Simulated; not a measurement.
**One crystal, many levels of theory: Ti2CO2/Ti2CO2 (MXene bilayer)**

Wanted: a ladder of band gaps for Ti2CO2/Ti2CO2 (MXene bilayer), from density functionals to G0W0.

Program: an electronic-structure code. Level of theory: density functionals, hybrids and G0W0, plane waves, PAW. Results are calculated unless marked as measured.

## Step 1: The starting structure

The cell holds 10 atoms: 2 C, 4 Ti and 4 O. Cell: a = 2.983 Å, b = 2.983 Å, c = 46.400 Å, α = 90.0°, β = 90.0°, γ = 120.0°. Regions: layer 1 (Ti2CO2), 5 atoms (1 C, 2 Ti and 2 O); layer 2 (Ti2CO2), 5 atoms (1 C, 2 Ti and 2 O). Vacuum lies along c.

The structure was relaxed with PBEsol-D3(BJ). At the settings of the band run the largest force is still 0.09 eV/Å. The runs that relaxed it are not among those shown. The Coulomb interaction is cut off across the vacuum.

The logs state that the PAW files were generated under PBE.

## Step 2: PBEsol on the 9×9×1 mesh

Levels along a band path and on the mesh show where this functional puts the band edges.

This step: DFT, PBEsol, plane waves, PAW; PAW set soft_1.

Contents of input.yaml:

```yaml
crystal:
  lattice:
    - [2.9826688811, 0.0, 0.0]
    - [-1.4913344405, 2.5830670221, 0.0]
    - [0.0, 0.0, 46.4]
  atoms:
    - { symbol: C, position: [0.0, 0.0, 0.4225925787] }
    - { symbol: Ti, position: [0.3333333333, 0.6666666667, 0.4504337059] }
    - { symbol: Ti, position: [0.6666666667, 0.3333333333, 0.394745721] }
    - { symbol: O, position: [0.6666666667, 0.3333333333, 0.469926986] }
    - { symbol: O, position: [0.3333333333, 0.6666666667, 0.375140669] }
    - { symbol: C, position: [0.3333333333, 0.6666666667, 0.5774074213] }
    - { symbol: Ti, position: [0.6666666667, 0.3333333333, 0.605254279] }
    - { symbol: Ti, position: [0.0, 0.0, 0.5495662941] }
    - { symbol: O, position: [0.0, 0.0, 0.624859331] }
    - { symbol: O, position: [0.6666666667, 0.3333333333, 0.530073014] }
  periodic: [true, true, false]
kpoints:
  mp_grid: { grid: [9, 9, 1] }
  band_path:
    path:
      - [0, 0, 0]
      - [0.5, 0, 0]
      - [0.3333333333333, 0.3333333333333, 0]
      - [0, 0, 0]
    npoints: 10
hamiltonian:
  xc: pbesol
  pseudopotentials: { kind: paw, paw: { folder: soft_1 }, xc_functional: pbe }
scf:
  occupations: { method: fermi_dirac, width: 0.02 }
  n_extra_bands: 7
output:
  eigenvalues: true
  forces: true
  stress: true
  write_density: true
  write_potential: true
  elf: true
  volumetric_format: npy
```

Run with:

```sh
$ dft run input.yaml --threads 4 --pin off --max-ram 17510MiB --backend cpu --events-out ev --progress --plain --runs-dir out
```

Numbers of over 12 decimals in the logs are rounded to 6 here.

Log:

```text
scf.n_extra_bands = 7 over 40 filled bands (N_el = 80.0): the run solves 47 bands
Engine: dft, aarch64-unknown-linux-gnu
Pseudopotentials: kind: paw
Pseudopotential: C, paw, valence charge 4, recommended cutoff 420 eV (normal), soft_1/C.paw
Pseudopotential: Ti, paw, valence charge 12, recommended cutoff 420 eV (normal), soft_1/Ti.paw
Pseudopotential: O, paw, valence charge 6, recommended cutoff 420 eV (normal), soft_1/O.paw
Functional definition: PBEsol
  exchange = pbesol_x
  correlation = pbesol_c
Crystal: 10 atoms, lattice volume = 357.486 Å³
Basis set: ecut = 420 eV, 6815 PW (Γ), exchange–correlation on 40×40×640 points (8 copies of the dense FFT grid, shifted against one another)
Bands: 47, of which v1, the nominal top of the filled ones, is band 40 counted from 1 (39 counted from 0)
Symmetry: 12 space group operations
Space group: P-3m1 (ITA 164), of the structure as read, at distance tolerance 7.1e-5 Å
k-points: 12 of 81
Non-local potential: C, projectors of the file, l = 0: 2, l = 1: 2, l = 2: 1
Non-local potential: Ti, projectors of the file, l = 0: 3, l = 1: 2, l = 2: 3, l = 3: 1
Non-local potential: O, projectors of the file, l = 0: 2, l = 1: 2, l = 2: 1
PAW form: soft (Blöchl's): semilocal exchange-correlation on the pseudo side does not see the compensation charge
PAW frozen core: C, regenerated for the run's functional, and the local potential with it (the file was generated under x = pbe(κ = 0.804, μ = 0.219515), c = pbe(β = 0.066725))
PAW frozen core: Ti, regenerated for the run's functional, and the local potential with it (the file was generated under x = pbe(κ = 0.804, μ = 0.219515), c = pbe(β = 0.066725))
PAW frozen core: O, regenerated for the run's functional, and the local potential with it (the file was generated under x = pbe(κ = 0.804, μ = 0.219515), c = pbe(β = 0.066725))
PAW one-centre angular grid: C, 110 points (default); XC on 64 Gauss nodes
PAW one-centre angular grid: Ti, 590 points (default); XC on 64 Gauss nodes
PAW one-centre angular grid: O, 110 points (default); XC on 64 Gauss nodes
Initial density: superposition of atomic densities (neutral atoms: chi_scale 0, normalization atom)
Initial wavefunctions: pseudopotential atomic-orbital guess
Functional: x = pbesol(κ = 0.804, μ = 0.123457), c = pbesol(β = 0.046)
SCF iter   1: F=—  HF=-12656.636255 eV  |F-HF|=—  |Δ(HF+E_count)|=         —  Δρ=1.15e-1  dr2=5.62e1  ethr=3.10e-3  ⟨swp⟩=9.9  Hψ=3393  notcnv=0
preconditioner: auto → Resta (q_TF=auto, 2.126 Å⁻¹)  ε∞=2.6  [insulator: Δε(μ)=2.715 eV  Ē_g=10.883 eV  σ=0.020 eV  W_gap=1.00  n_scr=30 (ndim 8)  ℏωp=13.6 eV  f_vac=0.681  D(μ)=0.00/eV (n_scr^D=0)  ε∞_Penn≈2.6  vacuum switching on, ρ_ref=8.6e-3 e/Å³]
SCF iter   2: F=—  HF=-12648.450884 eV  |F-HF|=—  |Δ(HF+E_count)|=    8.19e0  Δρ=1.00e-1  dr2=3.77e1  ethr=3.10e-3  ⟨swp⟩=6.7  Hψ=2004  notcnv=0  defer=22
preconditioner: auto → LDOS  [insulator: Δε(μ)=0.108 eV  Ē_g=7.384 eV  σ=0.020 eV  W_gap=0.87  n_scr=30 (ndim 8)  ℏωp=13.6 eV  f_vac=0.683  D(μ)=1.19/eV (n_scr^D=10)  ε∞_Penn≈4.4  β→1.0]
SCF iter   3: F=—  HF=-12643.898630 eV  |F-HF|=—  |Δ(HF+E_count)|=    4.55e0  Δρ=2.40e-2  dr2=3.28e0  ethr=3.10e-3  ⟨swp⟩=5.2  Hψ=1638  notcnv=0  defer=9
SCF iter   4: F=—  HF=-12643.319843 eV  |F-HF|=—  |Δ(HF+E_count)|=   5.79e-1  Δρ=1.04e-2  dr2=4.88e-1  ethr=3.10e-3  ⟨swp⟩=3.1  Hψ=1157  notcnv=0  defer=18
SCF iter   5: F=—  HF=-12643.274187 eV  |F-HF|=—  |Δ(HF+E_count)|=   4.57e-2  Δρ=5.49e-3  dr2=1.54e-1  ethr=6.10e-4  ⟨swp⟩=3.9  Hψ=1367  notcnv=0  defer=20
SCF iter   6: F=—  HF=-12643.251334 eV  |F-HF|=—  |Δ(HF+E_count)|=   2.29e-2  Δρ=2.67e-3  dr2=2.66e-2  ethr=1.92e-4  ⟨swp⟩=3.8  Hψ=1164  notcnv=0  defer=15
SCF iter   7: F=—  HF=-12643.246809 eV  |F-HF|=—  |Δ(HF+E_count)|=   4.53e-3  Δρ=5.08e-4  dr2=1.19e-3  ethr=3.32e-5  ⟨swp⟩=3.3  Hψ=1286  notcnv=0  defer=15
SCF iter   8: F=—  HF=-12643.246566 eV  |F-HF|=—  |Δ(HF+E_count)|=   2.42e-4  Δρ=1.86e-4  dr2=1.31e-4  ethr=1.49e-6  ⟨swp⟩=3.5  Hψ=1286  notcnv=0  defer=15
SCF iter   9: F=—  HF=-12643.246553 eV  |F-HF|=—  |Δ(HF+E_count)|=   1.37e-5  Δρ=5.70e-5  dr2=6.71e-6  ethr=1.64e-7  ⟨swp⟩=3.1  Hψ=1066  notcnv=0  defer=15
SCF iter  10: F=—  HF=-12643.246615 eV  |F-HF|=—  |Δ(HF+E_count)|=   6.26e-5  Δρ=2.63e-5  dr2=2.87e-6  ethr=8.38e-9  ⟨swp⟩=3.2  Hψ=1332  notcnv=0  defer=15
SCF iter  11: F=—  HF=-12643.246615 eV  |F-HF|=—  |Δ(HF+E_count)|=   5.64e-7  Δρ=1.03e-5  dr2=4.23e-7  ethr=3.58e-9  ⟨swp⟩=3.2  Hψ=1111  notcnv=0  defer=15
SCF iter  12: F=-12643.246615 eV  HF=-12643.246615 eV  |F-HF|=5.65e-9  |Δ(HF+E_count)|=   8.07e-8  Δρ=2.73e-6  dr2=4.24e-8  ethr=1.25e-10  ⟨swp⟩=29.2  Hψ=6632  notcnv=0
SCF 1 converged in 12 iterations: F = -12643.246615 eV  dr2 = 4.24e-8
[...]
NSCF: frozen V_eff on 31 k-points
WARN: The output density's exchange-correlation potential varies sharply where the density is thin. Do not read a vacuum level from v_tot or v_xc, or from such a field of the output density. On a cell that repeats whose density bears no net charge and no dipole along the vacuum's axis use v_es (v_loc + v_h of the components); under efield.dipole_correction with no amplitude use v_es + v_field, which holds any externa [...]
SCF converged after 12 iterations
Free energy (F): -12643.246615 eV
Harris-Foulkes:  -12643.246615 eV  (|F-HF|=5.65e-9)
Internal energy: -12643.246521 eV  (E = F + TS)
E sigma→0 (E₀):  -12643.246568 eV
Entropy (-TS):   -0.000094 eV (-0.009 meV/atom)
Fermi energy:    -5.711073 eV
--- Per-component energies (eV) ---
  E_band       = -2071.241845
  E_kinetic    = 1967.953640
  E_local      = -536228.275659  (includes V_loc(G=0)·N_el)
  E_nonlocal   = 496.972192
  E_hartree    = 266814.708914
  E_xc         = -842.834313
  E_vxc        = -1065.902611  (∫ρ·V_xc dr)
  E_paw        = -4881.669351  (= ΣΔE_a)
  E_vpaw       = -871.351960  (= ΣTr[D̂ρ^β])
  E_aug_tail   = 0.002868  (compensation charges beyond the density's cutoff)
  E_ewald      = 260029.154295
  E_core_change = 0.740891  (= ΣΔE_core)
  E_smearing   = -0.000094  (= −TS)
  E_closure    = 0.000000  (closes the sum)
  Σ components = -12643.246615   (vs F -12643.246615, Δ=0.00e0)
--- Forces (eV/Å), atoms counted from 1 ---
  atom   1  C     -0.00000000    -0.00000000    -0.01334998
  atom   2  Ti    -0.00000000     0.00000000    -0.04672028
  atom   3  Ti     0.00000000    -0.00000000    -0.08644683
  atom   4  O      0.00000000     0.00000000     0.00062220
  atom   5  O     -0.00000000    -0.00000000    -0.02928774
  atom   6  C      0.00000000     0.00000000     0.01334998
  atom   7  Ti    -0.00000000     0.00000000     0.08644683
  atom   8  Ti     0.00000000    -0.00000000     0.04672028
  atom   9  O     -0.00000000     0.00000000     0.02928774
  atom  10  O      0.00000000    -0.00000000    -0.00062220
  max |Σ_I F_I| component: 3.24e-17 eV/Å
--- 2D stress c σ (N/m, compression-positive) ---
        4.778601      -0.000000       0.000000
        0.000000       4.778601       0.000000
        0.000000       0.000000       0.000000
  P = ½ c Tr σ = 4.7786 N/m
--- Band table (eV; the first three rows and the last of 12) ---
  k-point 0: bands = [... 36 lower, -5.8363, -5.8363, -5.8170, -5.8170, -5.1866, -5.1866, -5.1857, -5.1857, ... 3 higher]
  k-point 1: bands = [... 36 lower, -6.9385, -6.6988, -6.5464, -6.5336, -5.0471, -5.0242, -4.5678, -4.5589, ... 3 higher]
  k-point 2: bands = [... 36 lower, -7.2090, -7.1999, -7.1724, -7.0679, -5.2615, -5.2038, -4.3818, -4.3740, ... 3 higher]
  k-point 11: bands = [... 36 lower, -8.9799, -8.7917, -8.7917, -8.5521, -4.6333, -4.6333, -4.1919, -4.1919, ... 3 higher]
```

It took 11 s on 4 threads of Arm Neoverse V1, shared host; peak memory 0.87 GiB; 43 s of CPU time.

Reading the cycles: dr2 is the Hartree energy of the density residual (eV), the measure of convergence; HF is the Harris–Foulkes estimate of the energy, which meets the free energy F at convergence.

This step gave:

- filled bands: 40
- gap: 0.2095 eV
- valence top at: Γ
- conduction bottom at: M
- least direct gap: 0.6304 eV
- cell height: 46.4 Å
- thickness between outer atoms: 11.59 Å
- ionisation potential (top face): 5.817 eV
- electron affinity (top face): 5.607 eV

Over mesh and path the gap is 0.209 eV, from k = Γ to k = (0.500, 0.000, 0.000). The least direct gap found is 0.630 eV, at k = Γ. The program's warnings for this run: xc potential rough in thin density.

## Step 3: PBEsol+SOC on the 9×9×1 mesh

This run has two-component orbitals with spin-orbit coupling.

This step: DFT, PBEsol with spin-orbit coupling, plane waves, PAW; PAW set soft_1.

Changes to input.yaml since step 2:

```diff
@@ -20,14 +20,13 @@
   band_path:
-    path:
-      - [0, 0, 0]
-      - [0.5, 0, 0]
-      - [0.3333333333333, 0.3333333333333, 0]
-      - [0, 0, 0]
-    npoints: 10
+    path: [[0.0, 0.0, 0.0], [0.5, 0.0, 0.0], [0.3333333333, 0.3333333333, 0.0]]
+    npoints: 1
 hamiltonian:
   xc: pbesol
-  pseudopotentials: { kind: paw, paw: { folder: soft_1 }, xc_functional: pbe }
+  pseudopotentials: { kind: paw_fr, paw: { folder: soft_1 }, xc_functional: pbe }
 scf:
   occupations: { method: fermi_dirac, width: 0.02 }
-  n_extra_bands: 7
+  n_extra_bands: 14
+magnetization:
+  noncollinear: true
+  spin_orbit: true
 output:
```

Log:

```text
[...]
non-collinear run that drives no moment, with spin-orbit: no starting moment large enough to seed its density (crystal.atoms[].spin), no starting occupations that ask for one, no magnetisation constraint and no magnetic field, so the semilocal B_xc is pinned to zero
Crystal: 10 atoms, lattice volume = 357.486 Å³
Basis set: ecut = 420 eV, 6815 PW (Γ), exchange–correlation on 40×40×640 points (8 copies of the dense FFT grid, shifted against one another)
Bands: 94, of which v1, the nominal top of the filled ones, is band 80 counted from 1 (79 counted from 0)
Symmetry: 12 space group operations + 12 with time reversal
[...]
k-points: 12 of 81
Projection manifold: j_resolved (fully-relativistic pseudo-atomic orbitals)
[...]
atom   6  C      0.00000000     0.00000000     0.01346106
  atom   7  Ti    -0.00000000     0.00000000     0.08631551
  atom   8  Ti     0.00000000    -0.00000000     0.04676566
  atom   9  O     -0.00000000     0.00000000     0.02927297
  atom  10  O     -0.00000000    -0.00000000    -0.00060162
  max |Σ_I F_I| component: 2.78e-17 eV/Å
--- 2D stress c σ (N/m, compression-positive) ---
        4.776626      -0.000000       0.000000
        0.000000       4.776626       0.000000
        0.000000       0.000000       0.000000
  P = ½ c Tr σ = 4.7766 N/m
--- Band table (eV; the first three rows and the last of 12) ---
  k-point 0: bands = [... 76 lower, -5.8261, -5.8261, -5.8082, -5.8082, -5.1877, -5.1877, -5.1866, -5.1866, ... 10 higher]
  k-point 1: bands = [... 76 lower, -6.5462, -6.5462, -6.5336, -6.5336, -5.0472, -5.0472, -5.0243, -5.0243, ... 10 higher]
  k-point 2: bands = [... 76 lower, -7.1707, -7.1707, -7.0677, -7.0677, -5.2615, -5.2615, -5.2039, -5.2039, ... 10 higher]
  k-point 11: bands = [... 76 lower, -8.7905, -8.7905, -8.5522, -8.5522, -4.6334, -4.6334, -4.6332, -4.6332, ... 10 higher]
[key lines of the parts left out:]
SCF converged after 14 iterations
Magnetization: |M| = 0.0000 μB,  M = (+0.0000, +0.0000, +0.0000) μB
Free energy (F): -12643.521977 eV
Fermi energy:    -5.710207 eV
```

It took 78 s on 4 threads; peak memory 2.5 GiB.

This step gave:

```
gap                             : 0.2007 eV
valence top at                  : Γ
conduction bottom at            : M
least direct gap                : 0.6206 eV
cell height                     : 46.4 Å
thickness between outer atoms   : 11.59 Å
ionisation potential (top face) : 5.808 eV
electron affinity (top face)    : 5.607 eV
```

Over mesh and listed points the gap is 0.201 eV, from k = Γ to k = (0.500, 0.000, 0.000). The least direct gap found is 0.621 eV, at k = Γ. PBEsol+SOC against PBEsol: 0.201 − 0.209 = −0.008 eV, with the same mesh, set of files (read in its fully relativistic form for the spin-orbit run) and cutoff, and both edges at the same k points. The spin-orbit run sees mesh and listed points alone, so its gap is an upper bound: the coupling can move an edge off these points, and the change over the zone, its sign included where it is small, is not known. The program's warnings for this run: xc potential rough in thin density.

## Step 4: HSE06 on the 6×6×1 mesh

HSE06 mixes in a quarter of exact exchange at short range.

This step: DFT, HSE06, plane waves, PAW; PAW set soft_1.

Changes to input.yaml since step 3:

```diff
@@ -18,3 +18,3 @@
 kpoints:
-  mp_grid: { grid: [9, 9, 1] }
+  mp_grid: { grid: [6, 6, 1] }
   band_path:
@@ -23,17 +23,8 @@
 hamiltonian:
-  xc: pbesol
-  pseudopotentials: { kind: paw_fr, paw: { folder: soft_1 }, xc_functional: pbe }
+  xc: hse06
+  pseudopotentials: { kind: paw, paw: { folder: soft_1 } }
 scf:
-  occupations: { method: fermi_dirac, width: 0.02 }
-  n_extra_bands: 14
-magnetization:
-  noncollinear: true
-  spin_orbit: true
+  occupations: { method: fixed }
+  n_extra_bands: 7
 output:
   eigenvalues: true
-  forces: true
-  stress: true
-  write_density: true
-  write_potential: true
-  elf: true
-  volumetric_format: npy
```

Log:

```text
[...]
davidson cushion auto → on  (no smearing: the cushion is to keep the highest requested band from converging to the state above it; pin scf.eigensolver.cushion to override)
Crystal: 10 atoms, lattice volume = 357.486 Å³
Basis set: ecut = 420 eV, 6815 PW (Γ)
Bands: 47, of which v1, the nominal top of the filled ones, is band 40 counted from 1 (39 counted from 0)
Symmetry: 12 space group operations
[...]
k-points: 7 of 36
[...]
k-point 0: bands = [... 36 lower, -6.3503, -6.3503, -6.3305, -6.3305, -4.8166, -4.8166, -4.8147, -4.8147, ... 3 higher]
  k-point 1: bands = [... 36 lower, -7.6996, -7.5231, -7.4643, -7.4523, -4.8137, -4.7739, -3.9520, -3.9427, ... 3 higher]
  k-point 2: bands = [... 36 lower, -8.5687, -8.5312, -8.1456, -8.1376, -5.1559, -5.1069, -3.5126, -3.5068, ... 3 higher]
  k-point 6: bands = [... 36 lower, -10.0092, -9.8245, -9.8245, -9.5811, -4.1390, -4.1390, -3.6069, -3.6069, ... 3 higher]
  the weakly bound empty levels are not read free of the cell's end (exact_exchange)
[key lines of the parts left out:]
Free energy (F): -12778.350286 eV
Fermi energy:    -6.330466 eV
```

It took 2.5 min on 4 threads; peak memory 5.5 GiB.

Numbers from this step:

* gap: 0.9822 eV
* valence top at: Γ
* conduction bottom at: M
* least direct gap: 1.514 eV
* ionisation potential (top face): 6.330 eV
* electron affinity (top face): 5.348 eV
* exact-exchange fraction: 0.25

Over mesh and listed points the gap is 0.982 eV, from k = Γ to k = (0.500, 0.000, 0.000). The least direct gap found is 1.514 eV, at k = Γ. HSE06 against PBEsol: 0.982 − 0.209 = +0.773 eV. The runs also differ in mesh (9×9×1 and 6×6×1) and occupations, so how much of this comes from the functional alone is not known. The program's warnings for this run: metallic iterate.

## Step 5: G0W0@PBEsol, 6×6×1 mesh, 331 empty bands, screening to 55 eV, PAW set soft_1 files

G0W0 replaces the xc potential by a self-energy built once from the orbitals of the start. Levels are corrected in the window of bands that the input names, at points of the mesh.

This step: G0W0 on PBEsol, plane waves, PAW; PAW set soft_1.

Changes to input.yaml since step 4:

```diff
@@ -19,12 +19,13 @@
   mp_grid: { grid: [6, 6, 1] }
-  band_path:
-    path: [[0.0, 0.0, 0.0], [0.5, 0.0, 0.0], [0.3333333333, 0.3333333333, 0.0]]
-    npoints: 1
 hamiltonian:
-  xc: hse06
-  pseudopotentials: { kind: paw, paw: { folder: soft_1 } }
+  xc: pbesol
+  pseudopotentials: { kind: paw, paw: { folder: soft_1 }, xc_functional: pbe }
 scf:
   occupations: { method: fixed }
-  n_extra_bands: 7
-output:
-  eigenvalues: true
+  convergence: { dr2_threshold: 1.0e-10 }
+gw:
+  n_empty_bands: 331
+  ecut_chi: 55.0
+  qp_bands: [v3, c3]
+  qp_kpoints: band_edges
+  screening: { model: contour_deformation }
```

Log:

```text
[...]
Crystal: 10 atoms, lattice volume = 357.486 Å³
Basis set: ecut = 420 eV, 6815 PW (Γ)
Bands: 50, of which v1, the nominal top of the filled ones, is band 40 counted from 1 (39 counted from 0)
Symmetry: 12 space group operations
[...]
k-points: 7 of 36
[...]
6    39     -8.7805   -22.5756     3.9103   -18.9405  0.6192    -8.5127    -8.5053  root
     6    40     -8.5419   -23.2666     3.9674   -19.6038  0.6327    -8.2455    -8.2372  root
     6    41     -4.6281   -13.8845    -6.4665   -21.7976  0.6255    -3.3092    -3.1815  root ?
     6    42     -4.6281   -13.8845    -6.4665   -21.7976  0.6255    -3.3092    -3.1815  root ?
     6    43     -4.1897   -13.2206    -7.1980   -21.8746  0.6190    -2.8537    -2.7337  root ?
[key lines of the parts left out:]
SCF converged after 18 iterations
Free energy (F): -12643.197442 eV
Fermi energy:    -5.798346 eV
```

The job ended after 2.8 min (4 threads; peak memory 2.4 GiB; 11 min of CPU time).

This step gave:

* bands summed: 371
* plane waves in the screening matrix: 315
* G0W0 gap over the corrected points: 0.9837 eV
* k of the valence top: 0, 0, 0
* k of the conduction bottom: 0, -0.5, 0
* starting gap on the mesh: 0.1960 eV
* Z at the valence top: 0.6607
* Z at the conduction bottom: 0.6440
* least direct G0W0 gap over the corrected points: 1.543 eV

Over 5 of 7 irreducible mesh points the G0W0 gap is 0.984 eV, from k = Γ to k = (0.000, -0.500, 0.000). The PBEsol gap of this run on the mesh is 0.196 eV. Other states bound it: the two that bound the G0W0 gap lie 0.266 eV apart in PBEsol, so state for state the correction is 0.984 − 0.266 = +0.718 eV, while gap against gap it is 0.984 − 0.196 = +0.788 eV. The program marks 15 of the 30 corrected levels as in doubt (energies apart, Σc rises), among them the conduction bottom.

(Continued in part 2 of 2.)

[Paths, hosts, dates, memory and timing lines, banners, echoed tables and standing remarks are left out of the program output.]

[Logs are printed without paths, hosts, clocks, repeated set-up lines and the standing remarks that a program may print on its own settings, such as how far it seeks lower states.]

[Runs of the session that timed out or met a known fault of the program may be left out.]

[Cells called generated may have been cut or substituted from an entry of the Crystallography Open Database or the Materials Project.]

[Hosts, paths, dates, database ids (printed as entryN), source tags and the programs' standing remarks are cut or masked in the printed files.]
